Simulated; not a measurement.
# Simulated STM of Ru(0001)-(2x2)-Sn, hcp site, part 2 of 3

Aim: Tersoff-Hamann images and vacuum spectra of Ru(0001)-(2x2)-Sn, hcp site.

Plane-wave DFT, PBE-D3(BJ), built-in PAW (the session's first sound run).

So far, work function, upper face (eV): step 2 (relaxing the slab) 4.51.

## 3. Band densities for the images

This step: plane-wave DFT, PBE-D3(BJ), built-in PAW; Tersoff-Hamann images.

In the Tersoff-Hamann model the current follows the density of the states between the Fermi level and the bias, at the tip's place. That density is a faint tail, so the mesh is dense, empty bands are added and converged tightly, and narrow windows give the spectrum.

File input.yaml:

```yaml
crystal:
  lattice:
    - [5.4, 0.0, 0.0]
    - [2.7, 4.6765371804, 0.0]
    - [0.0, 0.0, 25.8682389316]
  atoms:
    - { symbol: Ru, position: [0.3333333333, 0.3333333333, 0.3285882747] }
    - { symbol: Ru, position: [0.3333333333, 0.8333333333, 0.3285882747] }
    - { symbol: Ru, position: [0.8333333333, 0.3333333333, 0.3285882747] }
    - { symbol: Ru, position: [0.8333333333, 0.8333333333, 0.3285882747] }
    - { symbol: Ru, position: [0.0, 0.0, 0.4112533531] }
    - { symbol: Ru, position: [0.0, 0.5, 0.4112533531] }
    - { symbol: Ru, position: [0.5, 0.0, 0.4112533531] }
    - { symbol: Ru, position: [0.5, 0.5, 0.4112533531] }
    - { symbol: Ru, position: [0.3333333333, 0.3333333333, 0.494010031] }
    - { symbol: Ru, position: [0.332593603, 0.8337031985, 0.4932792319] }
    - { symbol: Ru, position: [0.8337031985, 0.332593603, 0.4932792319] }
    - { symbol: Ru, position: [0.8337031985, 0.8337031985, 0.4932792319] }
    - { symbol: Ru, position: [0.0, 0.0, 0.5742329051] }
    - { symbol: Ru, position: [-0.0138154932, 0.5069077466, 0.5743976212] }
    - { symbol: Ru, position: [0.5069077466, -0.0138154932, 0.5743976212] }
    - { symbol: Ru, position: [0.5069077466, 0.5069077466, 0.5743976212] }
    - { symbol: Sn, position: [0.3333333333, 0.3333333333, 0.6589204094] }
kpoints:
  mp_grid: { grid: [12, 12, 1] }
hamiltonian:
  xc: pbe
  dispersion: d3bj
scf:
  occupations: { method: fermi_dirac, width: 0.05 }
  convergence: { dr2_threshold: 1.0e-09 }
  n_extra_bands: 33
efield:
  axis: 3
  dipole_correction: true
  ramp_position: 0.97
  ramp_width: 0.06
output:
  band_densities:
    - { e_range: [-0.1, 0] }
    - { e_range: [-0.5, 0] }
    - { e_range: [-1.0, 0] }
    - { e_range: [0, 0.1] }
    - { e_range: [0, 0.5] }
    - { e_range: [0, 1.0] }
    - { e_range: [-2.0, -1.8] }
    - { e_range: [-1.8, -1.6] }
    - { e_range: [-1.6, -1.4] }
    - { e_range: [-1.4, -1.2] }
    - { e_range: [-1.2, -1.0] }
    - { e_range: [-1.0, -0.8] }
    - { e_range: [-0.8, -0.6] }
    - { e_range: [-0.6, -0.4] }
    - { e_range: [-0.4, -0.2] }
    - { e_range: [-0.2, 0.0] }
    - { e_range: [0.0, 0.2] }
    - { e_range: [0.2, 0.4] }
    - { e_range: [0.4, 0.6] }
    - { e_range: [0.6, 0.8] }
    - { e_range: [0.8, 1.0] }
    - { e_range: [1.0, 1.2] }
    - { e_range: [1.2, 1.4] }
    - { e_range: [1.4, 1.6] }
    - { e_range: [1.6, 1.8] }
    - { e_range: [1.8, 2.0] }
  band_residual_tolerance: 0.0001
  dos: { projected: true, e_range: [-5, 4] }
  write_potential: true
  write_density: true
  volumetric_format: npy
```

Launch:

```
dft run input.yaml --threads 4 --pin off --max-ram 12288MiB --backend cpu --events-out ev --progress --plain --runs-dir out
```

Numbers of over 12 decimals in the logs are rounded to 6 here.

Output:

```text
[...]
Crystal: 17 atoms, lattice volume = 653.258 Å³
Basis set: ecut = 420 eV, 12681 PW (Γ)
Bands: 168, of which v1, the nominal top of the filled ones, is band 135 counted from 1 (134 counted from 0)
Symmetry: 6 space group operations
[...]
k-points: 19 of 144 (time reversal used)
[...]
SCF iter   1: F=—  HF=-100084.223302 eV  |F-HF|=—  |Δ(HF+E_count)|=         —  Δρ=1.32e-2  dr2=1.91e1  ethr=1.77e-3  p=0.161 e·Å  D=4.46e-2 V/Å  ΔV_dip=-1.15 eV  dr2_dipole=7.40e0  V_vac-E_F(+/−)=3.71/4.86 eV  ⟨swp⟩=7.6  Hψ=12691  notcnv=0  defer=119
[...]
SCF iter  12: F=-100083.909992 eV  HF=-100083.909992 eV  |F-HF|=3.35e-10  |Δ(HF+E_count)|=   4.19e-9  Δρ=1.43e-7  dr2=2.29e-10  ethr=1.00e-12  p=0.077 e·Å  D=2.13e-2 V/Å  ΔV_dip=-0.55 eV  dr2_dipole=2.58e-12  V_vac-E_F(+/−)=4.53/5.08 eV  ⟨swp⟩=19.8  Hψ=11356  notcnv=0
SCF 1 converged in 12 iterations: F = -100083.909992 eV  dr2 = 2.29e-10
[...]
NSCF: frozen V_eff on 19 k-points
efield: sawtooth ramp at fractional position 0.9700 (kept from the solve that this one continues, or follows in the run), width 0.0600; the density the first Hamiltonian is built on has a dipole p = 0.077 e·Å; the dipole correction subtracts the counter field D = 2.13e-2 V/Å, which shifts the + side's vacuum level by -0.55 eV against the − side's; the planar-averaged density in the ramp window peaks in size at 2.0e-6 e/Å³
[...]
SCF converged after 12 iterations
Free energy (F): -100083.909992 eV
[...]
Internal energy: -100083.746352 eV  (E = F + TS)
E sigma→0 (E₀):  -100083.828172 eV
Entropy (-TS):   -0.163640 eV (-9.626 meV/atom)
Fermi energy:    5.284062 eV
Dipole field:    D = 0.021256 V/Å  (p = 0.076738 e·Å, saw-weighted, corrected)
Work function:   Φ+ = 4.5280 eV   Φ− = 5.0778 eV
[...]
--- Band table (eV; the first three rows and the last of 19) ---
  k-point 0: bands = [... 131 lower, 5.5467, 5.8983, 5.8983, 6.2667, 6.2716, 6.2716, 6.4373, 6.4735, ... 29 higher]
  k-point 1: bands = [... 131 lower, 5.4577, 5.8006, 5.8487, 5.9092, 6.2543, 6.2650, 6.4474, 6.4804, ... 29 higher]
  k-point 2: bands = [... 131 lower, 5.3788, 5.5224, 5.6529, 5.7788, 5.9187, 5.9212, 6.1180, 6.2548, ... 29 higher]
  k-point 18: bands = [... 131 lower, 4.6742, 4.8401, 4.8709, 4.9221, 5.1366, 5.3584, 5.4768, 5.5727, ... 29 higher]
--- Band densities, each state counted as filled ---
  window                                       electrons  max residual (eV)  cut levels
  e_range: [-0.1, 0]                            2.152778             3.5e-6           0
  e_range: [-0.5, 0]                           10.194444             3.5e-6           0
  e_range: [-1, 0]                             18.500000             3.5e-6           0
  e_range: [0, 0.1]                             1.944444             1.1e-5           0
  e_range: [0, 0.5]                             9.444444             2.5e-5           0
  e_range: [0, 1]                              19.555556             4.8e-5           0
  e_range: [-2, -1.8]                           5.861111             1.4e-6           0
  e_range: [-1.8, -1.6]                         5.583333             1.6e-6           0
  e_range: [-1.6, -1.4]                         5.861111             1.4e-6           0
  e_range: [-1.4, -1.2]                         4.222222             1.4e-6           0
  e_range: [-1.2, -1]                           3.805556             2.0e-6           0
  e_range: [-1, -0.8]                           2.652778             1.4e-6           0
  e_range: [-0.8, -0.6]                         3.986111             1.6e-6           0
  e_range: [-0.6, -0.4]                         4.263889             1.6e-6           0
  e_range: [-0.4, -0.2]                         3.500000             1.4e-6           0
  e_range: [-0.2, 0]                            4.097222             3.5e-6           0
  e_range: [0, 0.2]                             4.125000             1.6e-5           0
  e_range: [0.2, 0.4]                           3.375000             2.2e-5           0
  e_range: [0.4, 0.6]                           2.805556             2.5e-5           0
  e_range: [0.6, 0.8]                           4.652778             4.8e-5           0
  e_range: [0.8, 1]                             4.597222             4.3e-5           0
  e_range: [1, 1.2]                             5.402778             2.4e-5           0
  e_range: [1.2, 1.4]                           5.680556             2.2e-5           0
  e_range: [1.4, 1.6]                           4.888889             2.0e-5           0
  e_range: [1.6, 1.8]                           4.319444             2.2e-5           0
  e_range: [1.8, 2]                             1.875000             4.9e-6           0
```

The job ended after 4.1 min (4 threads of Arm Neoverse V1, shared host; peak memory 3.8 GiB; 16 min of CPU time).

Numbers from this step:

```yaml
energy_at_zero_smearing: -100083.8282 eV
work_function_upper_face: 4.528 eV
work_function_lower_face: 5.078 eV
dipole_along_the_normal: 0.07674 e·Å
decay_constant_at_minus_0p1_v: 1.161 Å⁻¹
decay_constant_at_minus_0p5_v: 1.164 Å⁻¹
decay_constant_at_minus_1_v: 1.183 Å⁻¹
decay_constant_at_plus_0p1_v: 1.114 Å⁻¹
decay_constant_at_plus_0p5_v: 1.124 Å⁻¹
decay_constant_at_plus_1_v: 1.076 Å⁻¹
step_between_the_vacuum_levels: -0.5499 eV
```

Tip height over the top atom over a1 and a2. Constant current at the density 3.533e-06 e/Å^3, sample bias +0.1 V.

Ten even steps from '0' (3.65 Å) to '9' (4.31 Å):
```
00011233444444332110
11111122333333322111
11111111222222221111
22222221111111111122
33443332211000011223
44555443321000001233
55666655432100001234
56677766543210001234
56788887654321001234
67788988776432111234
57889999887543211234
56789999987654321234
56789999998765321123
45688999998865432123
34678999999876432112
23567889998876532111
12456788888876542111
11245667787766542110
01123456677665432110
00112345556555432110
```
Columns: a1 from 0 to 0.95; rows upwards: a2 from 0 to 0.95.

Tip height over the top atom over a1 and a2. Constant current at the density 9.233e-06 e/Å^3, sample bias +0.5 V.

Values in Å, 12 rows by 16 columns, each cell a mean:
```
3.64 3.64 3.67 3.71 3.77 3.83 3.87 3.91 3.93 3.93 3.91 3.87 3.81 3.76 3.70 3.66
3.73 3.74 3.74 3.74 3.74 3.74 3.75 3.77 3.78 3.78 3.77 3.76 3.75 3.74 3.73 3.73
3.85 3.87 3.88 3.87 3.83 3.79 3.75 3.71 3.67 3.65 3.64 3.65 3.68 3.72 3.77 3.81
3.97 4.01 4.04 4.04 4.01 3.96 3.89 3.81 3.71 3.63 3.58 3.58 3.64 3.72 3.81 3.89
4.04 4.10 4.14 4.16 4.15 4.11 4.05 3.97 3.85 3.74 3.65 3.60 3.63 3.72 3.83 3.94
4.07 4.15 4.21 4.25 4.25 4.23 4.19 4.12 4.01 3.89 3.78 3.68 3.66 3.72 3.83 3.95
4.06 4.16 4.24 4.29 4.32 4.31 4.29 4.24 4.15 4.04 3.92 3.81 3.72 3.73 3.81 3.93
4.01 4.12 4.21 4.28 4.33 4.34 4.33 4.30 4.22 4.14 4.03 3.91 3.78 3.74 3.77 3.87
3.92 4.04 4.14 4.23 4.30 4.33 4.33 4.31 4.26 4.19 4.09 3.98 3.84 3.76 3.74 3.79
3.79 3.91 4.02 4.12 4.21 4.25 4.28 4.28 4.25 4.20 4.12 4.02 3.89 3.78 3.71 3.70
3.68 3.77 3.88 3.98 4.08 4.14 4.18 4.20 4.19 4.15 4.09 4.01 3.89 3.79 3.69 3.65
3.61 3.66 3.74 3.83 3.93 4.00 4.05 4.08 4.09 4.07 4.03 3.97 3.87 3.78 3.69 3.63
```
Columns: a1 from 0 to 0.95; rows upwards: a2 from 0 to 0.95.

Tip height over the top atom over a1 and a2. Constant current at the density 1.544e-05 e/Å^3, sample bias -0.5 V.

Ten even steps from '0' (3.56 Å) to '9' (4.35 Å):
```
00011234445544432110
00011122333333322111
11111112222222222111
23332222111111111222
34444332211000011223
45555544321000001234
56666665432100001234
56777776543210001234
67788887765321001235
67889998876532111235
67889999887643211234
57889999988754321234
56789999998765422224
46789999999876432123
35678999999876532112
24567899999876542111
13456788888876543111
01345677888776543100
00134566777766543100
00012345566655432100
```
Columns: a1 from 0 to 0.95; rows upwards: a2 from 0 to 0.95.

Tip height over the top atom over a1 and a2. Constant current at the density 2.133e-05 e/Å^3, sample bias -1 V.

Ten even steps from '0' (3.56 Å) to '9' (4.35 Å):
```
00011234445544432110
11111122333333322111
11111112222222222111
23332222111111111222
34444332211000011223
45555544321000001234
56666665432100001234
56777776543210001234
67788887765321001235
67889998876532111235
67889999887643211234
57889999988754321234
56789999998765422224
46789999999876432123
35678999999876532112
24567899999876542111
13456788888876543111
11345677888776543110
01134566777766543110
00112345566655432110
```
Columns: a1 from 0 to 0.95; rows upwards: a2 from 0 to 0.95.

Density over a1 and a2. Constant height 4 Å over the top atom, sample bias +0.5 V.

Values in units of 1e-5 e/Å³, 12 rows by 16 columns, each cell a mean:
```
0.5 0.5 0.5 0.5 0.6 0.6 0.7 0.8 0.8 0.8 0.8 0.7 0.6 0.6 0.5 0.5
0.5 0.5 0.6 0.5 0.6 0.6 0.6 0.6 0.6 0.6 0.6 0.6 0.6 0.5 0.5 0.5
0.7 0.7 0.7 0.7 0.7 0.6 0.6 0.5 0.5 0.5 0.5 0.5 0.5 0.5 0.6 0.6
0.9 1.0 1.0 1.0 0.9 0.9 0.7 0.6 0.5 0.5 0.4 0.4 0.5 0.5 0.6 0.7
1.0 1.2 1.3 1.4 1.3 1.2 1.1 0.9 0.7 0.6 0.5 0.4 0.5 0.5 0.7 0.8
1.1 1.3 1.5 1.7 1.7 1.6 1.4 1.2 0.9 0.7 0.6 0.5 0.5 0.5 0.7 0.8
1.1 1.4 1.6 1.9 2.0 2.0 1.9 1.6 1.3 1.0 0.8 0.6 0.5 0.5 0.6 0.8
0.9 1.2 1.5 1.8 2.1 2.2 2.1 1.9 1.6 1.3 1.0 0.8 0.6 0.5 0.6 0.7
0.8 1.0 1.3 1.6 1.9 2.1 2.1 2.0 1.7 1.5 1.2 0.9 0.7 0.6 0.5 0.6
0.6 0.8 1.0 1.2 1.5 1.7 1.8 1.8 1.7 1.5 1.2 1.0 0.7 0.6 0.5 0.5
0.5 0.6 0.7 0.9 1.1 1.3 1.4 1.5 1.5 1.3 1.1 1.0 0.7 0.6 0.5 0.5
0.4 0.5 0.5 0.7 0.8 0.9 1.0 1.1 1.1 1.1 1.0 0.9 0.7 0.6 0.5 0.5
```
Columns: a1 from 0 to 0.95; rows upwards: a2 from 0 to 0.95.

The local density of states 4 A over the top atom by energy, zero at the Fermi level; values in e/(Å³ eV):

```tsv
energy (eV)	mean over the cell	over Sn (atom 17)	over Ru (atom 13)
-1.90	5.3e-6	1.7e-5	8.6e-7
-1.70	6.6e-6	2.0e-5	1.5e-6
-1.50	1.1e-5	2.8e-5	4.3e-6
-1.30	7.6e-6	1.9e-5	3.3e-6
-1.10	9.7e-6	2.6e-5	3.9e-6
-0.90	8.0e-6	2.3e-5	2.4e-6
-0.70	1.4e-5	3.5e-5	6.7e-6
-0.50	2.0e-5	4.6e-5	1.0e-5
-0.30	3.1e-5	7.3e-5	1.5e-5
-0.10	3.4e-5	9.1e-5	1.2e-5
-0.05	3.8e-5	9.9e-5	1.5e-5
0.05	3.5e-5	7.8e-5	2.0e-5
0.10	2.7e-5	6.1e-5	1.4e-5
0.30	1.2e-5	3.3e-5	4.3e-6
0.50	1.6e-5	3.2e-5	8.9e-6
0.70	4.0e-5	9.0e-5	2.0e-5
0.90	1.2e-5	2.7e-5	6.3e-6
1.10	2.3e-5	4.2e-5	1.5e-5
1.30	2.4e-5	4.3e-5	1.6e-5
1.50	3.8e-5	8.0e-5	2.1e-5
1.70	1.0e-4	1.7e-4	7.5e-5
1.90	8.2e-5	1.1e-4	7.2e-5
```

States from -1 to 0 eV. The planar mean of the window's density by height over the top atom:

```tsv
height over the top atom (Å)	planar mean of the window's density (e/Å³)
1.50	0.00587
1.75	0.00359
2.00	0.00212
2.25	0.00122
2.50	7.0e-4
2.75	4.0e-4
3.00	2.2e-4
3.25	1.2e-4
3.50	6.9e-5
3.75	3.9e-5
4.00	2.1e-5
4.25	1.2e-5
4.50	6.5e-6
4.75	3.6e-6
5.00	2.0e-6
5.25	1.1e-6
5.50	5.9e-7
5.75	3.3e-7
6.00	1.8e-7
6.25	1.0e-7
6.50	5.5e-8
6.75	3.1e-8
7.00	1.7e-8
```

Projected DOS per atom over height of the atomic layer and energy from the Fermi level. Layers: Ru4 Ru4 Ru4 Ru4 Sn from below.

Ten even steps from '0' (0.13 states/eV) to '9' (2.50 states/eV), each cell a mean:
```
00001
00002
00001
00017
00013
34433
57741
65541
43331
53343
63343
52243
53343
85572
95582
54571
66661
23330
44330
45440
55550
33330
```
Columns: height of the atomic layer (Å) from 8.5 to 17.0; rows upwards: energy from the Fermi level (eV) from -4.97 to 3.92.

Band density in the ca plane at fractional y = 0.333, with atoms of Ru and Sn within 0.2 Å of it.

Ten steps, logarithmic in the rise over the least value, from '0' (0.00 × 1e-2 Å⁻³) to '9' (8.98 × 1e-2 Å⁻³), each cell a mean:
```
67775323333467763333343221100000000000000000
89997311222578874222233211000000000000000000
89997311212578874222232211000000000000000000
77776323333467763333343221100000000000000000
55543334543345433454444322111100000000000000
33332245543223222455454433332210000000000000
55543235543334432344444433443321000000000000
78876323333456653233333323354321000000000000
89997411212477774212112234345431000000000000
89997411212478874212112134345431000000000000
78886313332466653223223323355421000000000000
55553235443334432344444433444321000000000000
33322245543223222455444433332210000000000000
44443345543344432454454322211100000000000000
```
Columns run along c (16.0 Å, from fractional 0.31 to 0.93 of the cell), rows up along a (5.4 Å). Atoms in or near the plane, at fractional coordinates: Ru at (0.33, 0.33), Ru at (0.33, 0.83), Ru at (0.49, 0.33), Ru at (0.49, 0.83), Sn at (0.66, 0.33).

Band density in the ca plane at fractional y = 0.333, with atoms of Ru and Sn within 0.2 Å of it.

Ten steps, logarithmic in the rise over the least value, from '0' (0.00 Å⁻³) to '9' (0.35 Å⁻³), each cell a mean:
```
78886324433467763344443321110000000000000000
89997312222578874333333221000000000000000000
89997312222578875333333221000000000000000000
78886323433467764344443321110000000000000000
56654345543345543455554332221100000000000000
44433346654333323466554433332210000000000000
55553345554344433455544433444321000000000000
78875323433467764334334323455421000000000000
89997312223578875322233234345431000000000000
89997312222578875322233244345431000000000000
78886323333567764333334323455421000000000000
55554345544445543455444433444321000000000000
44433346654333323466554433333210000000000000
55554345543344433456554332221100000000000000
```
Columns run along c (16.0 Å, from fractional 0.31 to 0.93 of the cell), rows up along a (5.4 Å). Atoms in or near the plane, at fractional coordinates: Ru at (0.33, 0.33), Ru at (0.33, 0.83), Ru at (0.49, 0.33), Ru at (0.49, 0.83), Sn at (0.66, 0.33).

Band density in the ca plane at fractional y = 0.333, with atoms of Ru and Sn within 0.2 Å of it.

Values in Å⁻³, 8 rows by 16 columns, each cell a mean:
```
0.31 0.21 0.02 0.03 0.14 0.17 0.03 0.04 0.02 0.01 0.00 0.00 0.00 0.00 0.00 0.00
0.41 0.28 0.01 0.02 0.18 0.22 0.03 0.03 0.02 0.00 0.00 0.00 0.00 0.00 0.00 0.00
0.12 0.08 0.05 0.05 0.06 0.07 0.06 0.08 0.03 0.01 0.01 0.00 0.00 0.00 0.00 0.00
0.06 0.04 0.07 0.06 0.03 0.03 0.06 0.08 0.04 0.03 0.02 0.00 0.00 0.00 0.00 0.00
0.30 0.20 0.02 0.03 0.14 0.17 0.03 0.03 0.03 0.03 0.05 0.01 0.00 0.00 0.00 0.00
0.39 0.26 0.01 0.02 0.18 0.22 0.03 0.02 0.02 0.04 0.05 0.01 0.00 0.00 0.00 0.00
0.12 0.07 0.05 0.05 0.06 0.06 0.05 0.06 0.04 0.04 0.03 0.00 0.00 0.00 0.00 0.00
0.06 0.04 0.07 0.06 0.03 0.03 0.07 0.09 0.04 0.02 0.01 0.00 0.00 0.00 0.00 0.00
```
Columns run along c (16.0 Å, from fractional 0.31 to 0.93 of the cell), rows up along a (5.4 Å). Atoms in or near the plane, at fractional coordinates: Ru at (0.33, 0.33), Ru at (0.33, 0.83), Ru at (0.49, 0.33), Ru at (0.49, 0.83), Sn at (0.66, 0.33).

By hand: a state at energy E under a flat barrier decays with κ = 0.512 √(barrier in eV) Å⁻¹. For the window at +0.1 V the mean barrier is 4.53 − (+0.05) = 4.48 eV, so κ = 1.08 Å⁻¹ for states at the zone centre; the fit gives 1.11 Å⁻¹. It is larger, as for states with momentum along the surface, which decay faster.

Over the biases and setpoints the corrugation runs from 0.66 to 0.87 Å.

## 4. Another functional: hamiltonian.xc = "r2scan"

This step: plane-wave DFT, r2SCAN, built-in PAW; Tersoff-Hamann images, but for the change named below.

The geometry is kept and the functional is r2SCAN; other changes against the main runs: but for the change named below files, cutoff 420 → 500 and no dispersion term, which doesn't act on the electrons.

input.yaml, the sections that differ from step 3:

```yaml
hamiltonian:
  xc: r2scan
output:
  band_densities: [{ e_range: [-0.5, 0] }, { e_range: [0, 0.5] }]
  write_potential: true
  write_density: true
  volumetric_format: npy
# crystal, kpoints, scf, efield: as in step 3
```

Output:

```text
[...]
Crystal: 17 atoms, lattice volume = 653.258 Å³
Basis set: ecut = 500 eV, 16475 PW (Γ), exchange–correlation on 160×160×768 points (64 copies of the dense FFT grid, shifted against one another)
Bands: 168, of which v1, the nominal top of the filled ones, is band 135 counted from 1 (134 counted from 0)
Symmetry: 6 space group operations
[...]
k-points: 19 of 144 (time reversal used)
[...]
SCF iter   1: F=—  HF=-100282.144825 eV  |F-HF|=—  |Δ(HF+E_count)|=         —  Δρ=1.44e-2  dr2=1.85e1  dr2_τ=2.31e-1  ethr=1.77e-3  p=0.161 e·Å  D=4.46e-2 V/Å  ΔV_dip=-1.15 eV  dr2_dipole=7.20e0  V_vac-E_F(+/−)=3.81/4.96 eV  ⟨swp⟩=7.4  Hψ=12353  notcnv=0  defer=129
[...]
SCF iter  18: F=-100281.989562 eV  HF=-100281.989562 eV  |F-HF|=4.37e-11  |Δ(HF+E_count)|=  2.18e-10  Δρ=1.05e-7  dr2=1.78e-10  dr2_τ=7.43e-12  ethr=1.00e-12  p=0.055 e·Å  D=1.53e-2 V/Å  ΔV_dip=-0.40 eV  dr2_dipole=4.13e-13  V_vac-E_F(+/−)=4.69/5.09 eV  ⟨swp⟩=2.0  Hψ=4304  notcnv=0
SCF 1 converged in 18 iterations: F = -100281.989562 eV  dr2 = 1.78e-10
[...]
SCF converged after 18 iterations
an eigenvalue changed by more than its tolerance at an iteration that met the thresholds in force, so the SCF went on 2 times, its first undamped step at iteration 13: the last check found none over its tolerance
Free energy (F): -100281.989562 eV
[...]
Internal energy: -100281.834543 eV  (E = F + TS)
E sigma→0 (E₀):  -100281.912052 eV
Entropy (-TS):   -0.155019 eV (-9.119 meV/atom)
Fermi energy:    5.177754 eV
Dipole field:    D = 0.015317 V/Å  (p = 0.055295 e·Å, saw-weighted, corrected)
Work function:   Φ+ = 4.6891 eV   Φ− = 5.0854 eV
[...]
--- Band table (eV; the first three rows and the last of 19) ---
  k-point 0: bands = [... 131 lower, 5.4702, 5.8265, 5.8265, 6.1992, 6.1992, 6.2311, 6.3967, 6.4147, ... 29 higher]
  k-point 1: bands = [... 131 lower, 5.3489, 5.7212, 5.7707, 5.8359, 6.1912, 6.2257, 6.3826, 6.4192, ... 29 higher]
  k-point 2: bands = [... 131 lower, 5.2626, 5.4228, 5.5566, 5.6853, 5.8364, 5.8497, 6.0774, 6.1826, ... 29 higher]
  k-point 18: bands = [... 131 lower, 4.5423, 4.7066, 4.7551, 4.8139, 5.0352, 5.2509, 5.3751, 5.4753, ... 29 higher]
--- Band densities, each state counted as filled ---
  window                                       electrons  max residual (eV)  cut levels
  e_range: [-0.5, 0]                            9.569444             3.3e-6           0
  e_range: [0, 0.5]                             8.944444             9.6e-5           0
```

The job ended after 4.5 min (4 threads; peak memory 5.3 GiB; 18 min of CPU time).

This step gave:

```
energy at zero smearing        : -100281.9121 eV
work function, upper face      : 4.689 eV
work function, lower face      : 5.085 eV
dipole along the normal        : 0.05530 e·Å
decay constant at -0.5 V       : 1.221 Å⁻¹
decay constant at +0.5 V       : 1.185 Å⁻¹
step between the vacuum levels : -0.3962 eV
```

The work function comes to 4.69 eV, +0.16 eV from the first level.

[end of part 2 of 3]

[Logs are printed without paths, hosts, clocks, repeated set-up lines and the standing remarks that a program may print on its own settings, such as how far it seeks lower states.]

[Hosts, paths, dates, database ids (printed as entryN), source tags and the programs' standing remarks are cut or masked in the printed files.]
